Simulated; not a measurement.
# Simulated STM of Fe(110)-(2x2)-Cu surface alloy

Wanted: filled- and empty-state images of Fe(110)-(2x2)-Cu surface alloy.

Main program and level: unnamed code; plane-wave DFT, PBE, built-in PAW, in the first sound run; inputs show where later runs differ.

### 1. The structure

The cell holds 16 atoms: 15 Fe and 1 Cu. Its edges and angles: a = 4.971 Å, b = 4.971 Å, c = 23.388 Å, α = 90.0°, β = 90.0°, γ = 70.5°. Vacuum lies along c.

### 2. Relaxing the slab

The structure is relaxed first, because levels and dipoles at a surface follow the positions of the outer atoms.

Contents of input.yaml:

```yaml
crystal:
  lattice:
    - [4.9709858177, 0.0, 0.0]
    - [1.6569952726, 4.6866903745, 0.0]
    - [0.0, 0.0, 23.388189386]
  atoms:
    - { symbol: Fe, position: [0.0, 0.0, 0.3634312969], spin: 2.5 }
    - { symbol: Fe, position: [0.0, 0.5, 0.3634312969], spin: 2.5 }
    - { symbol: Fe, position: [0.5, 0.0, 0.3634312969], spin: 2.5 }
    - { symbol: Fe, position: [0.5, 0.5, 0.3634312969], spin: 2.5 }
    - { symbol: Fe, position: [0.25, 0.25, 0.4502014366], spin: 2.5 }
    - { symbol: Fe, position: [0.25, 0.75, 0.4502014366], spin: 2.5 }
    - { symbol: Fe, position: [0.75, 0.25, 0.4502014366], spin: 2.5 }
    - { symbol: Fe, position: [0.75, 0.75, 0.4502014366], spin: 2.5 }
    - { symbol: Fe, position: [0.0, 0.0, 0.5369715764], spin: 2.5 }
    - { symbol: Fe, position: [0.0, 0.5, 0.5369715764], spin: 2.5 }
    - { symbol: Fe, position: [0.5, 0.0, 0.5369715764], spin: 2.5 }
    - { symbol: Fe, position: [0.5, 0.5, 0.5369715764], spin: 2.5 }
    - { symbol: Fe, position: [0.25, 0.25, 0.6237417162], spin: 2.5 }
    - { symbol: Fe, position: [0.25, 0.75, 0.6237417162], spin: 2.5 }
    - { symbol: Fe, position: [0.75, 0.25, 0.6237417162], spin: 2.5 }
    - { symbol: Cu, position: [0.75, 0.75, 0.6365687031] }
magnetization:
  spin_polarized: true
kpoints:
  mp_grid: { grid: [6, 6, 1] }
hamiltonian:
  xc: pbe
scf:
  occupations: { method: fermi_dirac, width: 0.1 }
  convergence: { dr2_threshold: 1.0e-08 }
efield:
  axis: 3
  dipole_correction: true
  ramp_position: 0.97
  ramp_width: 0.06
relax:
  f_tol: 0.015
  max_steps: 90
  constraints: [{ sites: [0, 1, 2, 3, 4, 5, 6, 7] }]
output:
  write_potential: true
  write_density: true
  volumetric_format: npy
```

Command:

```console
> dft run input.yaml --threads 4 --pin off --max-ram 12288MiB --backend cpu --events-out ev --progress --plain --runs-dir out
```

Numbers of over 12 decimals in the logs are rounded to 6 here.

The log of the run:

```text
Engine: dft, x86_64-unknown-linux-gnu
Pseudopotentials: kind: paw
Pseudopotential: Fe, paw, valence charge 16, recommended cutoff 420 eV (normal), Fe.paw
Pseudopotential: Cu, paw, valence charge 19, recommended cutoff 420 eV (normal), Cu.paw
Functional definition: PBE
  parameter kappa = 0.804
  parameter beta = 0.066725
  exchange = pbe_x(kappa = kappa, mu = beta*pi^2/3)
  correlation = pbe_c(beta = beta)
Crystal: 16 atoms, lattice volume = 544.886 Å³
Basis set: ecut = 420 eV, 10711 PW (Γ), exchange–correlation on 72×72×320 points (8 copies of the dense FFT grid, shifted against one another)
Bands: 178, of which v1, the nominal top of the filled ones, is band 130 counted from 1 (129 counted from 0)
Symmetry: 4 space group operations
k-points: 13 of 36
Non-local potential: Fe, projectors of the file, l = 0: 3, l = 1: 2, l = 2: 3, l = 3: 1
Non-local potential: Cu, projectors of the file, l = 0: 3, l = 1: 2, l = 2: 3, l = 3: 1
PAW form: soft (Blöchl's): semilocal exchange-correlation on the pseudo side does not see the compensation charge
PAW one-centre angular grid: Fe, 590 points (default); XC on 64 Gauss nodes
PAW one-centre angular grid: Cu, 590 points (default); XC on 64 Gauss nodes
Initial density: superposition of atomic densities (neutral atoms: chi_scale 0, normalization atom)
Starting moments: Σ|m| = 37.5 μB on 15 of 16 sites
Initial wavefunctions: pseudopotential atomic-orbital guess
Functional: x = pbe(κ = 0.804, μ = 0.219515), c = pbe(β = 0.066725)
SCF iter   1: F=—  HF=-73824.183122 eV  |F-HF|=—  |Δ(HF+E_count)|=         —  Δρ=1.47e-1 (↑1.47e-1 ↓1.37e-1)  dr2=6.33e2  dr2_m=2.06e0  M=35.607 μB ∫|m|=36.954 μB  β_m=1.00  ethr=3.10e-3  p=0.000 e·Å  D=4.88e-7 V/Å  ΔV_dip=-0.00 eV  dr2_dipole=8.15e1  V_vac-E_F(+/−)=6.54/6.54 eV  ⟨swp⟩=9.7  Hψ=23254  notcnv=0  defer=142
Mixer restart at iter 1: flushing history
efield: sawtooth ramp at fractional position 0.9700 (set: `efield.ramp_position`, or a place that a band, a saddle search or an elastic batch's reference lends), width 0.0600; the density the first Hamiltonian is built on has a dipole p = 0.000 e·Å; the dipole correction subtracts the counter field D = 4.88e-7 V/Å, which shifts the + side's vacuum level by -0.00 eV against the − side's; the planar-averaged density in the ramp window peaks in size at 1.9e-5 e/Å³
preconditioner: auto → LDOS  [metal: Δε(μ)=0.006 eV  Ē_g=6.271 eV  σ=0.100 eV  W_gap=0.02  n_scr=116 (ndim 8)  ℏωp=18.2 eV  f_vac=0.581  D(μ)=18.59/eV (n_scr^D=126)]
spin=Collinear: LDOS preconditioning applied to the charge; magnetization (m = ρ↑ − ρ↓) channel mixes plain (no charge-response kernel on spin).
SCF iter   2: F=—  HF=-73815.768950 eV  |F-HF|=—  |Δ(HF+E_count)|=    8.41e0  Δρ=6.06e-2 (↑3.96e-2 ↓6.06e-2)  dr2=8.98e1  dr2_m=1.52e0  M=36.992 μB ∫|m|=38.331 μB  β_m=0.33  ethr=3.10e-3  p=-0.006 e·Å  D=-2.09e-3 V/Å  ΔV_dip=0.05 eV  dr2_dipole=1.34e1  V_vac-E_F(+/−)=6.19/6.14 eV  ⟨swp⟩=2.9  Hψ=9702  notcnv=0  defer=402
density mixer auto → msr1: a metal under ldos (density of states about μ 3.08 of a free-electron gas's, 116 screened modes)
SCF iter   3: F=—  HF=-73820.806165 eV  |F-HF|=—  |Δ(HF+E_count)|=    5.04e0  Δρ=5.01e-2 (↑1.80e-2 ↓5.01e-2)  dr2=3.71e1  dr2_m=1.57e0  M=37.137 μB ∫|m|=38.835 μB  β_m=0.42  ethr=3.10e-3  p=0.007 e·Å  D=2.26e-3 V/Å  ΔV_dip=-0.05 eV  dr2_dipole=5.43e0  V_vac-E_F(+/−)=5.48/5.53 eV  ⟨swp⟩=3.2  Hψ=7582  notcnv=0  defer=425
SCF iter   4: F=—  HF=-73824.408722 eV  |F-HF|=—  |Δ(HF+E_count)|=    3.60e0  Δρ=2.08e-2 (↑1.45e-2 ↓2.08e-2)  dr2=9.05e0  dr2_m=2.31e-1  M=37.644 μB ∫|m|=39.718 μB  β_m=0.47  ethr=3.10e-3  p=0.011 e·Å  D=3.73e-3 V/Å  ΔV_dip=-0.09 eV  dr2_dipole=1.37e0  V_vac-E_F(+/−)=4.75/4.84 eV  ⟨swp⟩=2.1  Hψ=5644  notcnv=0  defer=435
SCF iter   5: F=—  HF=-73825.144619 eV  |F-HF|=—  |Δ(HF+E_count)|=   7.36e-1  Δρ=1.52e-2 (↑1.52e-2 ↓8.12e-3)  dr2=3.48e0  dr2_m=1.79e-1  M=37.860 μB ∫|m|=39.991 μB  β_m=0.57  ethr=3.10e-3  p=0.010 e·Å  D=3.42e-3 V/Å  ΔV_dip=-0.08 eV  dr2_dipole=4.86e-1  V_vac-E_F(+/−)=4.58/4.66 eV  ⟨swp⟩=2.1  Hψ=5733  notcnv=0  defer=454
SCF iter   6: F=—  HF=-73825.269017 eV  |F-HF|=—  |Δ(HF+E_count)|=   1.24e-1  Δρ=1.01e-2 (↑1.01e-2 ↓5.00e-3)  dr2=1.60e0  dr2_m=6.79e-2  M=38.142 μB ∫|m|=40.090 μB  β_m=0.61  ethr=1.35e-3  p=0.004 e·Å  D=1.40e-3 V/Å  ΔV_dip=-0.03 eV  dr2_dipole=2.16e-1  V_vac-E_F(+/−)=4.72/4.75 eV  ⟨swp⟩=2.1  Hψ=6246  notcnv=0  defer=457
SCF iter   7: F=—  HF=-73825.334824 eV  |F-HF|=—  |Δ(HF+E_count)|=         —  Δρ=5.60e-3 (↑5.60e-3 ↓2.44e-3)  dr2=4.22e-1  dr2_m=1.99e-2  M=38.462 μB ∫|m|=40.330 μB  β_m=0.61  ethr=6.19e-4  p=-0.002 e·Å  D=-7.60e-4 V/Å  ΔV_dip=0.02 eV  dr2_dipole=4.60e-2  V_vac-E_F(+/−)=4.75/4.73 eV  ⟨swp⟩=2.5  Hψ=6180  notcnv=0  defer=453
SCF iter   8: F=—  HF=-73825.326918 eV  |F-HF|=—  |Δ(HF+E_count)|=   7.91e-3  Δρ=3.49e-3 (↑3.49e-3 ↓2.04e-3)  dr2=2.27e-1  dr2_m=3.82e-3  M=38.476 μB ∫|m|=40.319 μB  β_m=0.77  ethr=1.63e-4  p=-0.003 e·Å  D=-9.22e-4 V/Å  ΔV_dip=0.02 eV  dr2_dipole=3.53e-2  V_vac-E_F(+/−)=4.73/4.71 eV  ⟨swp⟩=1.8  Hψ=5588  notcnv=0  defer=452
SCF iter   9: F=—  HF=-73825.324201 eV  |F-HF|=—  |Δ(HF+E_count)|=   2.72e-3  Δρ=2.92e-3 (↑2.92e-3 ↓1.73e-3)  dr2=1.42e-1  dr2_m=2.71e-3  M=38.483 μB ∫|m|=40.316 μB  β_m=0.80  ethr=8.77e-5  p=-0.001 e·Å  D=-3.36e-4 V/Å  ΔV_dip=0.01 eV  dr2_dipole=1.53e-2  V_vac-E_F(+/−)=4.73/4.72 eV  ⟨swp⟩=1.6  Hψ=4981  notcnv=0  defer=451
SCF iter  10: F=—  HF=-73825.318758 eV  |F-HF|=—  |Δ(HF+E_count)|=   5.44e-3  Δρ=1.79e-3 (↑1.79e-3 ↓1.18e-3)  dr2=7.71e-2  dr2_m=8.46e-4  M=38.479 μB ∫|m|=40.298 μB  β_m=0.83  ethr=5.47e-5  p=-0.002 e·Å  D=-5.17e-4 V/Å  ΔV_dip=0.01 eV  dr2_dipole=1.57e-2  V_vac-E_F(+/−)=4.74/4.72 eV  ⟨swp⟩=1.7  Hψ=4880  notcnv=0  defer=451
SCF iter  11: F=—  HF=-73825.313851 eV  |F-HF|=—  |Δ(HF+E_count)|=   4.91e-3  Δρ=8.94e-4 (↑4.01e-4 ↓8.94e-4)  dr2=9.24e-3  dr2_m=5.22e-4  M=38.491 μB ∫|m|=40.292 μB  β_m=0.80  ethr=2.98e-5  p=0.001 e·Å  D=2.97e-4 V/Å  ΔV_dip=-0.01 eV  dr2_dipole=9.69e-4  V_vac-E_F(+/−)=4.74/4.75 eV  ⟨swp⟩=1.9  Hψ=5243  notcnv=0  defer=452
SCF iter  12: F=—  HF=-73825.313225 eV  |F-HF|=—  |Δ(HF+E_count)|=   6.26e-4  Δρ=2.32e-4 (↑2.32e-4 ↓1.89e-4)  dr2=1.32e-3  dr2_m=9.61e-5  M=38.471 μB ∫|m|=40.277 μB  β_m=0.67  ethr=3.57e-6  p=0.001 e·Å  D=2.50e-4 V/Å  ΔV_dip=-0.01 eV  dr2_dipole=2.80e-4  V_vac-E_F(+/−)=4.75/4.75 eV  ⟨swp⟩=2.0  Hψ=6003  notcnv=0  defer=452
[...]
SCF iter   4: F=—  HF=-73825.544860 eV  |F-HF|=—  |Δ(HF+E_count)|=   3.60e-8  Δρ=1.38e-5 (↑1.00e-5 ↓1.38e-5)  dr2=1.41e-6  dr2_m=2.69e-7  M=38.227 μB ∫|m|=39.995 μB  β_m=0.56  ethr=2.30e-9  p=0.017 e·Å  D=5.59e-3 V/Å  ΔV_dip=-0.13 eV  dr2_dipole=7.46e-8  V_vac-E_F(+/−)=4.63/4.76 eV  ⟨swp⟩=2.0  Hψ=8148  notcnv=0  defer=458
SCF iter   5: F=—  HF=-73825.544861 eV  |F-HF|=—  |Δ(HF+E_count)|=   7.07e-7  Δρ=5.58e-6 (↑5.02e-6 ↓5.58e-6)  dr2=4.25e-7  dr2_m=1.25e-8  M=38.227 μB ∫|m|=39.995 μB  β_m=0.51  ethr=5.45e-10  p=0.017 e·Å  D=5.60e-3 V/Å  ΔV_dip=-0.13 eV  dr2_dipole=2.83e-9  V_vac-E_F(+/−)=4.63/4.76 eV  ⟨swp⟩=3.0  Hψ=8504  notcnv=0  defer=458
SCF iter   6: F=—  HF=-73825.544861 eV  |F-HF|=—  |Δ(HF+E_count)|=   1.42e-7  Δρ=2.69e-6 (↑2.69e-6 ↓1.73e-6)  dr2=9.82e-8  dr2_m=1.04e-8  M=38.227 μB ∫|m|=39.995 μB  β_m=0.49  ethr=1.64e-10  p=0.017 e·Å  D=5.61e-3 V/Å  ΔV_dip=-0.13 eV  dr2_dipole=3.21e-8  V_vac-E_F(+/−)=4.63/4.76 eV  ⟨swp⟩=2.5  Hψ=6478  notcnv=0  defer=458
SCF iter   7: F=—  HF=-73825.544861 eV  |F-HF|=—  |Δ(HF+E_count)|=   8.85e-8  Δρ=7.90e-7 (↑7.90e-7 ↓7.03e-7)  dr2=7.69e-9  dr2_m=1.96e-9  M=38.227 μB ∫|m|=39.995 μB  β_m=0.59  ethr=3.79e-11  p=0.017 e·Å  D=5.61e-3 V/Å  ΔV_dip=-0.13 eV  dr2_dipole=2.49e-9  V_vac-E_F(+/−)=4.63/4.76 eV  ⟨swp⟩=2.0  Hψ=6271  notcnv=0  defer=457
SCF iter   8: F=—  HF=-73825.544861 eV  |F-HF|=—  |Δ(HF+E_count)|=   4.43e-8  Δρ=9.75e-7 (↑4.95e-7 ↓9.75e-7)  dr2=1.03e-8  dr2_m=6.89e-10  M=38.227 μB ∫|m|=39.995 μB  β_m=0.57  ethr=2.97e-12  p=0.017 e·Å  D=5.61e-3 V/Å  ΔV_dip=-0.13 eV  dr2_dipole=9.32e-10  V_vac-E_F(+/−)=4.63/4.76 eV  ⟨swp⟩=2.7  Hψ=8396  notcnv=0  defer=457
SCF iter   9: F=-73825.544861 eV  HF=-73825.544861 eV  |F-HF|=8.88e-10  |Δ(HF+E_count)|=  6.11e-10  Δρ=4.16e-7 (↑1.93e-7 ↓4.16e-7)  dr2=2.31e-9  dr2_m=1.64e-10  M=38.227 μB ∫|m|=39.995 μB  ethr=2.97e-12  p=0.017 e·Å  D=5.62e-3 V/Å  ΔV_dip=-0.13 eV  dr2_dipole=3.90e-10  V_vac-E_F(+/−)=4.63/4.76 eV  ⟨swp⟩=6.8  Hψ=25450  notcnv=0
SCF 6 converged in 9 iterations: F = -73825.544861 eV  dr2 = 2.31e-9
  greatest PAW one-centre occupation: 1.003 electrons in one spin orbital (limit 2), on the Fe atom at site 13 (counted from 0), in its partial waves of l = 1
relax step   6: F+E_penalty+E_count = -73825.54486096 eV  Δ(F+E_penalty+E_count) = -4.046e-5 eV  max|allowed force component| = 3.813e-3 eV/Å  Δτ_max = 0.0027 Å  (9 SCF iters, accepted)
NSCF: frozen V_eff on 13 k-points
the band table was solved once a step of the walk had ended and its energy, with any forces and stress, was formed, with the checks that follow a solve (22339 applications of the Hamiltonian). They found nothing against the state; the energy, forces and stress were not computed again (output.eigenvalues in the input reference)
WARN: The output density's exchange-correlation potential varies sharply where the density is thin. Do not read a vacuum level from v_tot or v_xc, or from such a field of the output density. On a cell that repeats whose density bears no net charge and no dipole along the vacuum's axis use v_es (v_loc + v_h of the components); under efield.dipole_correction with no amplitude use v_es + v_field, which holds any externa [...]
SCF converged after 9 iterations
Magnetization: 38.2271 μB (148.6136 up, 110.3864 down)
Absolute magnetization: 39.9993 μB (∫|ρ↑−ρ↓|, with the PAW one-centre terms)
Spin contamination: 0.7508 ħ² per cell (⟨S²⟩ above its minimum at these occupations)
Per-site moments (μB) at R_I (Å): [(2.664777, 1.025266), (2.660456, 1.025266), (2.660456, 1.025266), (2.664777, 1.025266), (2.405382, 1.014122), (2.425833, 1.020294), (2.425833, 1.020294), (2.432448, 1.024818), (2.348179, 0.998885), (2.452996, 1.002123), (2.452996, 1.002123), (2.348179, 0.998885), (2.624960, 1.002123), (2.735463, 0.998885), (2.735463, 0.998885), (0.158996, 1.017000)]
Free energy (F): -73825.544861 eV
Harris-Foulkes:  -73825.544861 eV  (|F-HF|=8.88e-10)
Internal energy: -73825.010969 eV  (E = F + TS)
E sigma→0 (E₀):  -73825.277915 eV
Entropy (-TS):   -0.533892 eV (-33.368 meV/atom)
Fermi energy:    3.190807 eV
Dipole field:    D = 0.005632 V/Å  (p = 0.016958 e·Å, saw-weighted, corrected)
Work function:   Φ+ = 4.6263 eV   Φ− = 4.7580 eV
Levels:          The Fermi level and band energies are counted from a zero that moves with the ramp; work functions are not
--- Per-component energies (eV) ---
  E_band       = -7456.874797
  E_kinetic    = 5530.223597
  E_local      = -483018.632431  (includes V_loc(G=0)·N_el)
  E_nonlocal   = 3704.162365
  E_hartree    = 236833.216788
  E_xc         = -1840.000025
  E_vxc        = -2368.103855  (∫ρ·V_xc dr)
  E_paw        = -22179.894006  (= ΣΔE_a)
  E_vpaw       = -4971.166013  (= ΣTr[D̂ρ^β])
  E_aug_tail   = 0.012167  (compensation charges beyond the density's cutoff)
  E_efield     = 0.000048  (sawtooth field / dipole correction)
  E_vefield    = 0.202677  (∫n·V_field dr)
  E_ewald      = 187145.900528
  E_smearing   = -0.533892  (= −TS)
  E_closure    = 0.000000  (closes the sum)
  Σ components = -73825.544861   (vs F -73825.544861, Δ=0.00e0)
--- Forces (eV/Å), atoms counted from 1 ---
  atom   1  Fe    -0.00887009    -0.00627210     0.23469095
  atom   2  Fe     0.00313003    -0.00442653     0.27716887
  atom   3  Fe    -0.00313003     0.00442653     0.27716887
  atom   4  Fe     0.00887009     0.00627210     0.23469095
  atom   5  Fe    -0.00000000    -0.00000000    -0.36941258
  atom   6  Fe     0.00000000    -0.00000000    -0.23378130
  atom   7  Fe     0.00000000    -0.00000000    -0.23378130
  atom   8  Fe    -0.00000000    -0.00000000    -0.18509623
  atom   9  Fe     0.00177090     0.00125221     0.00032748
  atom  10  Fe     0.00089495    -0.00126566    -0.00031055
  atom  11  Fe    -0.00089495     0.00126566    -0.00031055
  atom  12  Fe    -0.00177090    -0.00125221     0.00032748
  atom  13  Fe    -0.00000000    -0.00000000    -0.00381264
  atom  14  Fe     0.00000000     0.00000000     0.00038735
  atom  15  Fe     0.00000000    -0.00000000     0.00038735
  atom  16  Cu     0.00000000     0.00000000     0.00132597
  max |Σ_I F_I| component: 2.99e-5 eV/Å
--- Band table (eV; the first three rows and the last of 26) ---
  k-point 0 ↑: bands = [... 126 lower, 2.0342, 2.0746, 2.0750, 2.0862, 2.1788, 2.2556, 2.2802, 2.2981, ... 44 higher]
  k-point 1 ↑: bands = [... 126 lower, 2.0358, 2.0538, 2.0653, 2.0965, 2.1357, 2.1549, 2.1664, 2.1758, ... 44 higher]
  k-point 2 ↑: bands = [... 126 lower, 1.9639, 1.9795, 2.0020, 2.0306, 2.0548, 2.0933, 2.1058, 2.1476, ... 44 higher]
  k-point 12 ↓: bands = [... 126 lower, 4.1379, 4.2056, 4.2341, 4.3466, 4.3476, 4.4526, 4.4773, 4.5631, ... 44 higher]
--- Relaxed structure (6 steps of the walk, 6 accepted, 0 SCFs on fresh bases) ---
  F+E_penalty+E_count = -73825.54486096 eV   max|allowed force component| = 3.813e-3 eV/Å
  atoms:
    - { symbol: Fe, position: [0.0, 0.0, 0.363431] }
    - { symbol: Fe, position: [0.0, 0.500000, 0.363431] }
    - { symbol: Fe, position: [0.5, 0, 0.363431] }
    - { symbol: Fe, position: [0.5, 0.500000, 0.363431] }
    - { symbol: Fe, position: [0.25, 0.250000, 0.4502014366] }
    - { symbol: Fe, position: [0.250000, 0.750000, 0.4502014366] }
    - { symbol: Fe, position: [0.750000, 0.250000, 0.4502014366] }
    - { symbol: Fe, position: [0.75, 0.750000, 0.4502014366] }
    - { symbol: Fe, position: [-0.0012631, -0.0012631, 0.536339] }
    - { symbol: Fe, position: [0.00389034, 0.496110, 0.536231] }
    - { symbol: Fe, position: [0.496110, 0.00389034, 0.536231] }
    - { symbol: Fe, position: [0.501263, 0.501263, 0.536339] }
    - { symbol: Fe, position: [0.25, 0.250000, 0.620737] }
    - { symbol: Fe, position: [0.250000, 0.750000, 0.619736] }
    - { symbol: Fe, position: [0.750000, 0.250000, 0.619736] }
    - { symbol: Cu, position: [0.75, 0.750000, 0.621258] }
```

It took 7.5 min on 4 threads of Intel Xeon Platinum 8375C at 2.90GHz (Ice Lake), shared host; peak memory 3.1 GiB; 29 min of CPU time.

Relaxation path:

```csv
step,energy less that of the first step (eV),largest force component (eV/Å)
1,0.0000,0.9047
2,-0.1784,0.5262
3,-0.2224,0.2439
4,-0.2236,0.1131
5,-0.2316,0.0178
6,-0.2317,0.0038
```

Forces are held to the 4 operations that the run works with; a distortion that breaks them can't arise in this run.

The atoms that moved most (Å):

```csv
atom,dx,dy,dz,length
Cu16,0.000,0.000,-0.358,0.358
Fe14,0.000,0.000,-0.094,0.094
Fe15,0.000,0.000,-0.094,0.094
Fe13,0.000,0.000,-0.070,0.070
Fe10,0.013,-0.018,-0.017,0.028
Fe11,-0.013,0.018,-0.017,0.028
Fe9,-0.008,-0.006,-0.015,0.018
Fe12,0.008,0.006,-0.015,0.018
```

Numbers from this step:

* energy at zero smearing: -73825.2779 eV
* total moment: 38.23 μB
* work function, upper face: 4.626 eV
* work function, lower face: 4.758 eV
* dipole along the normal: 0.01696 e·Å
* step between the vacuum levels: -0.1317 eV

Site moment by atom:

```csv
atom,site moment (μB)
Fe1,2.66
Fe2,2.66
Fe3,2.66
Fe4,2.66
Fe5,2.41
Fe6,2.43
Fe7,2.43
Fe8,2.43
Fe9,2.35
Fe10,2.45
Fe11,2.45
Fe12,2.35
Fe13,2.62
Fe14,2.74
Fe15,2.74
Cu16,0.16
```

The relaxation took 6 steps and lowered the energy by 0.23 eV; the largest force on the free atoms ends at 0.0038 eV/Å.

The work function of the upper face is 4.63 eV.

(Part 1 of 3 ends here.)

[Logs are printed without paths, hosts, clocks, repeated set-up lines and the standing remarks that a program may print on its own settings, such as how far it seeks lower states.]

[Hosts, paths, dates, database ids (printed as entryN), source tags and the programs' standing remarks are cut or masked in the printed files.]
